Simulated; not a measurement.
## Thickness series of a Hf/SiC/Hf junction

Aim: the conductance of Hf/SiC/Hf junctions as the barrier thickens. Both electrodes are Hf hcp(0001); the barrier is SiC zinc blende(111) (whole bilayers). In the first transport cell, after relaxation, the nearest pair of electrode and barrier is Hf–C at 2.18 Å, along the normal, at the lower face and Hf–Si at 2.86 Å, along the normal, at the upper one. All share a net of side 3.2 Å, which strains the lower electrode by +0.0 % and the barrier by +3.3 %, against typed lattice constants near PBE's. The first steps treat the bulk electrodes alone.

Calculated with an electronic-structure code; PBE DFT, plane waves, PAW files, in the first sound run; inputs show where later runs differ.

### Step 1. Starting point

It takes space group P6_3/mmc (No. 194, hexagonal). Conventional cell: a = 3.200 Å, b = 3.200 Å, c = 5.050 Å, α = 90.00°, β = 90.00°, γ = 120.00°. Nearest to Hf lie 12 Hf at 3.13 to 3.20 Å.

### Step 2. The strained electrode

The electrode is held to the junction's net and relaxed along the normal; its spacing is used for the ideal lead layers.

The input, input.yaml:

```yaml
crystal:
  lattice:
    - [3.2, 0.0, 0.0]
    - [-1.6, 2.7712812921, 0.0]
    - [0.0, 0.0, 5.05]
  atoms:
    - { symbol: Hf, position: [0.0, 0.0, 0.0] }
    - { symbol: Hf, position: [0.3333333333, 0.6666666667, 0.5] }
kpoints:
  mp_grid: { grid: [12, 12, 6] }
scf:
  occupations: { method: fermi_dirac, width: 0.1 }
  max_iter: 150
hamiltonian:
  xc: pbe
relax:
  f_tol: 0.01
  max_steps: 40
  cell: { fix: [a, b, angles] }
```

On the command line:

```bash
$ dft run input.yaml --threads 4 --pin off --max-ram 12288MiB --backend cpu --events-out ev --progress --plain --runs-dir out
```

Numbers of over 12 decimals in the logs are rounded to 6 here.

The log of the run:

```text
Engine: dft, aarch64-unknown-linux-gnu
Pseudopotentials: kind: paw
Pseudopotential: Hf, paw, valence charge 26, recommended cutoff 420 eV (normal), Hf.paw
Functional definition: PBE
  parameter kappa = 0.804
  parameter beta = 0.066725
  exchange = pbe_x(kappa = kappa, mu = beta*pi^2/3)
  correlation = pbe_c(beta = beta)
Crystal: 2 atoms, lattice volume = 44.784 Å³
Basis set: ecut = 420 eV, 881 PW (Γ), exchange–correlation on 48×48×72 points (8 copies of the dense FFT grid, shifted against one another)
Bands: 32, of which v1, the nominal top of the filled ones, is band 26 counted from 1 (25 counted from 0)
Symmetry: 24 space group operations
Space group: P63/mmc (ITA 194), of the structure as read, at distance tolerance 3.6e-5 Å
k-points: 76 of 864
Non-local potential: Hf, projectors of the file, l = 0: 3, l = 1: 2, l = 2: 2, l = 3: 3
PAW form: soft (Blöchl's): semilocal exchange-correlation on the pseudo side does not see the compensation charge
PAW one-centre angular grid: Hf, 590 points (default); XC on 64 Gauss nodes
Initial density: superposition of atomic densities (neutral atoms: chi_scale 0, normalization atom), corrected by the library's trained network
Initial wavefunctions: pseudopotential atomic-orbital guess
Functional: x = pbe(κ = 0.804, μ = 0.219515), c = pbe(β = 0.066725)
SCF iter   1: F=—  HF=-31442.749133 eV  |F-HF|=—  |Δ(HF+E_count)|=         —  Δρ=2.87e-3  dr2=1.78e-3  ethr=1.77e-3  ⟨swp⟩=4.4  Hψ=7972  notcnv=0
preconditioner: auto → Kerker (q_TF=auto, 2.797 Å⁻¹)  [metal: Δε(μ)=0.018 eV  Ē_g=17.571 eV  σ=0.100 eV  W_gap=0.04  n_scr=22 (ndim 8)  ℏωp=38.4 eV  f_vac=0.000  D(μ)=1.67/eV (n_scr^D=22)]
SCF iter   2: F=—  HF=-31442.749448 eV  |F-HF|=—  |Δ(HF+E_count)|=   3.15e-4  Δρ=1.81e-3  dr2=7.81e-4  ethr=3.42e-6  ⟨swp⟩=2.5  Hψ=4708  notcnv=0
SCF iter   3: F=—  HF=-31442.749669 eV  |F-HF|=—  |Δ(HF+E_count)|=   2.21e-4  Δρ=2.84e-4  dr2=3.23e-5  ethr=1.50e-6  ⟨swp⟩=3.0  Hψ=4403  notcnv=0
SCF iter   4: F=—  HF=-31442.749681 eV  |F-HF|=—  |Δ(HF+E_count)|=   1.18e-5  Δρ=1.54e-4  dr2=5.83e-6  ethr=6.21e-8  ⟨swp⟩=2.0  Hψ=4426  notcnv=0
SCF iter   5: F=—  HF=-31442.749679 eV  |F-HF|=—  |Δ(HF+E_count)|=   1.84e-6  Δρ=5.31e-5  dr2=6.90e-7  ethr=1.12e-8  ⟨swp⟩=2.1  Hψ=3829  notcnv=0
SCF iter   6: F=-31442.749679 eV  HF=-31442.749679 eV  |F-HF|=1.10e-8  |Δ(HF+E_count)|=   4.38e-7  Δρ=1.28e-5  dr2=3.77e-8  ethr=1.92e-10  ⟨swp⟩=5.3  Hψ=10578  notcnv=0
SCF 1 converged in 6 iterations: F = -31442.749679 eV  dr2 = 3.77e-8
  greatest PAW one-centre occupation: 0.998 electrons in one spin orbital (limit 2), on the Hf atom at site 1 (counted from 0), in its partial waves of l = 0
relax step   1: F+E_penalty+E_count = -31442.74967924 eV  Δ(F+E_penalty+E_count) = +0.000e0 eV  max|allowed force component| = 9.252e-17 eV/Å  Δτ_max = 0.0000 Å  P = +0.786 GPa  Ω = 44.784 Å³  fix = [a, b, alpha, beta, gamma]  reactions: a +0.630, b +0.630 GPa  (6 SCF iters, dr2 threshold 1.00e-7 eV, accepted)
Crystal: 2 atoms, lattice volume = 45.238 Å³
Initial density: handed on by an earlier stage of this run
Initial wavefunctions: those handed on with the density
iter 1 solved again at ethr=5.20e-8 eV; its pass at ethr=3.10e-3 eV (dr2=2.70e-5 eV) is discarded
SCF iter   1: F=—  HF=-31442.749828 eV  |F-HF|=—  |Δ(HF+E_count)|=         —  Δρ=4.53e-4  dr2=4.17e-5  ethr=5.20e-8  ⟨swp⟩=3.0  Hψ=13024  notcnv=0
preconditioner: auto → Kerker (q_TF=auto, 2.792 Å⁻¹)  [metal: Δε(μ)=0.026 eV  Ē_g=17.573 eV  σ=0.100 eV  W_gap=0.07  n_scr=22 (ndim 8)  ℏωp=38.2 eV  f_vac=0.000  D(μ)=1.68/eV (n_scr^D=22)]
SCF iter   2: F=—  HF=-31442.749853 eV  |F-HF|=—  |Δ(HF+E_count)|=   2.49e-5  Δρ=2.52e-4  dr2=1.63e-5  ethr=5.20e-8  ⟨swp⟩=2.0  Hψ=4368  notcnv=0
SCF iter   3: F=—  HF=-31442.749853 eV  |F-HF|=—  |Δ(HF+E_count)|=   7.51e-8  Δρ=9.55e-5  dr2=3.56e-6  ethr=3.13e-8  ⟨swp⟩=2.0  Hψ=3616  notcnv=0
SCF iter   4: F=—  HF=-31442.749852 eV  |F-HF|=—  |Δ(HF+E_count)|=   1.29e-6  Δρ=4.03e-5  dr2=5.27e-7  ethr=6.84e-9  ⟨swp⟩=2.0  Hψ=4415  notcnv=0
SCF iter   5: F=-31442.749851 eV  HF=-31442.749851 eV  |F-HF|=2.09e-8  |Δ(HF+E_count)|=   2.31e-7  Δρ=6.72e-6  dr2=1.98e-8  ethr=3.85e-10  ⟨swp⟩=4.6  Hψ=9302  notcnv=0
SCF 2 converged in 5 iterations: F = -31442.749851 eV  dr2 = 1.98e-8
relax step   2: F+E_penalty+E_count = -31442.74985133 eV  Δ(F+E_penalty+E_count) = -1.721e-4 eV  max|allowed force component| = 3.024e-16 eV/Å  Δτ_max = 0.0000 Å  P = -0.328 GPa  Ω = 45.238 Å³  energy of the carried Pulay correction = -1.263e-4 eV  fix = [a, b, alpha, beta, gamma]  reactions: a -0.056, b -0.056 GPa  (5 SCF iters, dr2 threshold 2.00e-7 eV, accepted)
Crystal: 2 atoms, lattice volume = 45.037 Å³
iter 1 solved again at ethr=7.84e-9 eV; its pass at ethr=3.10e-3 eV (dr2=4.08e-6 eV) is discarded
SCF iter   1: F=—  HF=-31442.750436 eV  |F-HF|=—  |Δ(HF+E_count)|=         —  Δρ=2.01e-4  dr2=8.14e-6  ethr=7.84e-9  ⟨swp⟩=3.1  Hψ=12939  notcnv=0
preconditioner: auto → Kerker (q_TF=auto, 2.794 Å⁻¹)  [metal: Δε(μ)=0.005 eV  Ē_g=17.571 eV  σ=0.100 eV  W_gap=0.01  n_scr=22 (ndim 8)  ℏωp=38.3 eV  f_vac=0.000  D(μ)=1.68/eV (n_scr^D=22)]
SCF iter   2: F=—  HF=-31442.750464 eV  |F-HF|=—  |Δ(HF+E_count)|=   2.85e-5  Δρ=1.13e-4  dr2=3.21e-6  ethr=7.84e-9  ⟨swp⟩=2.0  Hψ=4403  notcnv=0
SCF iter   3: F=—  HF=-31442.750465 eV  |F-HF|=—  |Δ(HF+E_count)|=   1.00e-7  Δρ=4.41e-5  dr2=7.31e-7  ethr=6.17e-9  ⟨swp⟩=2.0  Hψ=3580  notcnv=0
SCF iter   4: F=-31442.750464 eV  HF=-31442.750464 eV  |F-HF|=7.20e-8  |Δ(HF+E_count)|=   2.14e-7  Δρ=1.82e-5  dr2=1.01e-7  ethr=3.85e-10  ⟨swp⟩=3.3  Hψ=10914  notcnv=0
SCF 3 converged in 4 iterations: F = -31442.750464 eV  dr2 = 1.01e-7
relax step   3: F+E_penalty+E_count = -31442.75046423 eV  Δ(F+E_penalty+E_count) = -6.129e-4 eV  max|allowed force component| = 3.140e-16 eV/Å  Δτ_max = 0.0000 Å  P = +0.157 GPa  Ω = 45.037 Å³  energy of the carried Pulay correction = -7.058e-5 eV  fix = [a, b, alpha, beta, gamma]  reactions: a +0.242, b +0.242 GPa  (4 SCF iters, dr2 threshold 2.00e-7 eV, accepted)
Initial wavefunctions: pseudopotential atomic-orbital guess (no wavefunctions were taken with the density)
iter 1 solved again at ethr=3.30e-9 eV; its pass at ethr=3.10e-3 eV (dr2=1.72e-6 eV) is discarded
SCF iter   1: F=—  HF=-31442.750504 eV  |F-HF|=—  |Δ(HF+E_count)|=         —  Δρ=1.98e-5  dr2=1.04e-7  ethr=3.30e-9  ⟨swp⟩=4.1  Hψ=16651  notcnv=0
preconditioner: auto → Kerker (q_TF=auto, 2.794 Å⁻¹)  [metal: Δε(μ)=0.005 eV  Ē_g=17.574 eV  σ=0.100 eV  W_gap=0.01  n_scr=22 (ndim 8)  ℏωp=38.3 eV  f_vac=0.000  D(μ)=1.68/eV (n_scr^D=22)]
SCF iter   2: F=—  HF=-31442.750534 eV  |F-HF|=—  |Δ(HF+E_count)|=   2.99e-5  Δρ=1.29e-5  dr2=5.53e-8  ethr=1.99e-10  ⟨swp⟩=2.1  Hψ=3772  notcnv=0
SCF iter   3: F=—  HF=-31442.750534 eV  |F-HF|=—  |Δ(HF+E_count)|=   9.21e-9  Δρ=4.68e-6  dr2=9.92e-9  ethr=1.06e-10  ⟨swp⟩=2.0  Hψ=4414  notcnv=0
SCF iter   4: F=—  HF=-31442.750534 eV  |F-HF|=—  |Δ(HF+E_count)|=   1.68e-9  Δρ=1.97e-6  dr2=1.82e-9  ethr=1.91e-11  ⟨swp⟩=2.0  Hψ=4404  notcnv=0
SCF iter   5: F=—  HF=-31442.750534 eV  |F-HF|=—  |Δ(HF+E_count)|=  3.67e-10  Δρ=4.01e-7  dr2=1.03e-10  ethr=3.51e-12  ⟨swp⟩=2.1  Hψ=3846  notcnv=0
SCF iter   6: F=-31442.750534 eV  HF=-31442.750534 eV  |F-HF|=7.28e-12  |Δ(HF+E_count)|=  1.46e-11  Δρ=1.01e-7  dr2=5.14e-12  ethr=1.00e-12  ⟨swp⟩=6.6  Hψ=12253  notcnv=0
SCF 4 converged in 6 iterations: F = -31442.750534 eV  dr2 = 5.14e-12
relax step   4: F+E_penalty+E_count = -31442.75053402 eV  Δ(F+E_penalty+E_count) = -6.979e-5 eV  max|allowed force component| = 3.140e-16 eV/Å  Δτ_max = 0.0000 Å  P = +0.158 GPa  Ω = 45.037 Å³  fix = [a, b, alpha, beta, gamma]  reactions: a +0.242, b +0.242 GPa  stress off target by 1.15e-2 GPa on what of the cell is left free  SCF on the basis re-selected at this cell (its energy is not comparable with the rows above)  (6 SCF iters)
basis re-selected at this cell: Δ(F+E_penalty+E_count) = -6.979e-5 eV, ΔP = +0.000 GPa vs the last step (what re-selecting the basis moved, of the pressure what is left beyond the Pulay correction that the steps carried, after the strain that the cell walked since its last selection, with what the two solves' SCF thresholds leave and, on support functions, any second-order correction that the steps lacked; it is no m [...]
SCF converged after 6 iterations
Free energy (F): -31442.750534 eV
Harris-Foulkes:  -31442.750534 eV  (|F-HF|=7.28e-12)
Internal energy: -31442.693174 eV  (E = F + TS)
E sigma→0 (E₀):  -31442.721854 eV
Entropy (-TS):   -0.057360 eV (-28.680 meV/atom)
Fermi energy:    19.748150 eV
--- Per-component energies (eV) ---
  E_band       = 64.522439
  E_kinetic    = 848.030164
  E_local      = -10177.103740  (includes V_loc(G=0)·N_el)
  E_nonlocal   = -2488.740520
  E_hartree    = 4785.324375
  E_xc         = -600.155202
  E_vxc        = -532.288774  (∫ρ·V_xc dr)
  E_paw        = -13855.542148  (= ΣΔE_a)
  E_vpaw       = 2843.976459  (= ΣTr[D̂ρ^β])
  E_aug_tail   = -0.000002  (compensation charges beyond the density's cutoff)
  E_ewald      = -9954.506100
  E_smearing   = -0.057360  (= −TS)
  E_closure    = -0.000000  (closes the sum)
  Σ components = -31442.750534   (vs F -31442.750534, Δ=0.00e0)
--- Forces (eV/Å), atoms counted from 1 ---
  atom   1  Hf     0.00000000     0.00000000    -0.00000000
  atom   2  Hf     0.00000000    -0.00000000     0.00000000
  max |Σ_I F_I| component: 5.55e-17 eV/Å
--- Stress (GPa, compression-positive) ---
        0.242499       0.000000       0.000000
        0.000000       0.242499       0.000000
        0.000000       0.000000      -0.011534
  P = ⅓ Tr σ = 0.1578 GPa (1.578 kbar)
--- Relaxed structure (3 steps of the walk, 3 accepted, 1 SCFs on fresh bases) ---
  F+E_penalty+E_count = -31442.75053402 eV   max|allowed force component| = 3.140e-16 eV/Å   (the final SCF, on the basis selected at the relaxed cell)
  cell:  # Å, volume = 45.0373 Å³
    - [3.200000, 0, 0]
    - [-1.600000, 2.771281, 0]
    - [0, 0, 5.078579]
  atoms:
    - { symbol: Hf, position: [9.251858539620026e-18, -5.0885221963063406e-17, 0] }
    - { symbol: Hf, position: [0.333333, 0.666667, 0.500000] }
```

Elapsed: 5.6 s, on 4 threads of Arm Neoverse V1, shared host; peak memory 0.4 GiB; 19 s of CPU time.

The steps of the relaxation:

```csv
step,energy less that of the first step (eV),largest force component (eV/Å),pressure (GPa),volume (Å³)
1,0.0000,0.0000,0.79,44.78
2,-0.0002,0.0000,-0.33,45.24
3,-0.0008,0.0000,0.16,45.04
4*,-0.0009,0.0000,0.16,45.04
```

Relaxation steps marked * repeat the geometry before them on a plane-wave basis chosen anew for their cell, so energy and pressure can jump there.

Forces are held to the 24 operations that the run works with; a distortion that breaks them can't arise in this run.

```csv
"conventional cell, symmetrised",before,after,change
a (Å),3.200,3.200,-0.0 %
b (Å),3.200,3.200,-0.0 %
c (Å),5.050,5.079,+0.6 %
volume (Å³/atom),22.39,22.52,+0.6 %
```

The relaxed structure:

```xyz
2
Lattice="3.2000 0.0000 0.0000 -1.6000 2.7713 0.0000 0.0000 0.0000 5.0786" Properties=species:S:1:pos:R:3 pbc="T T T"
Hf    0.0000    0.0000    0.0000
Hf    0.0000    1.8475    2.5393
```

This step gave:

* free energy: -31442.7505 eV
* Fermi energy: 19.75 eV
* pressure: 0.1578 GPa

(Part 1 of 7 ends here.)

[Logs are printed without paths, hosts, clocks, repeated set-up lines and the standing remarks that a program may print on its own settings, such as how far it seeks lower states.]

[Hosts, paths, dates, database ids (printed as entryN), source tags and the programs' standing remarks are cut or masked in the printed files.]
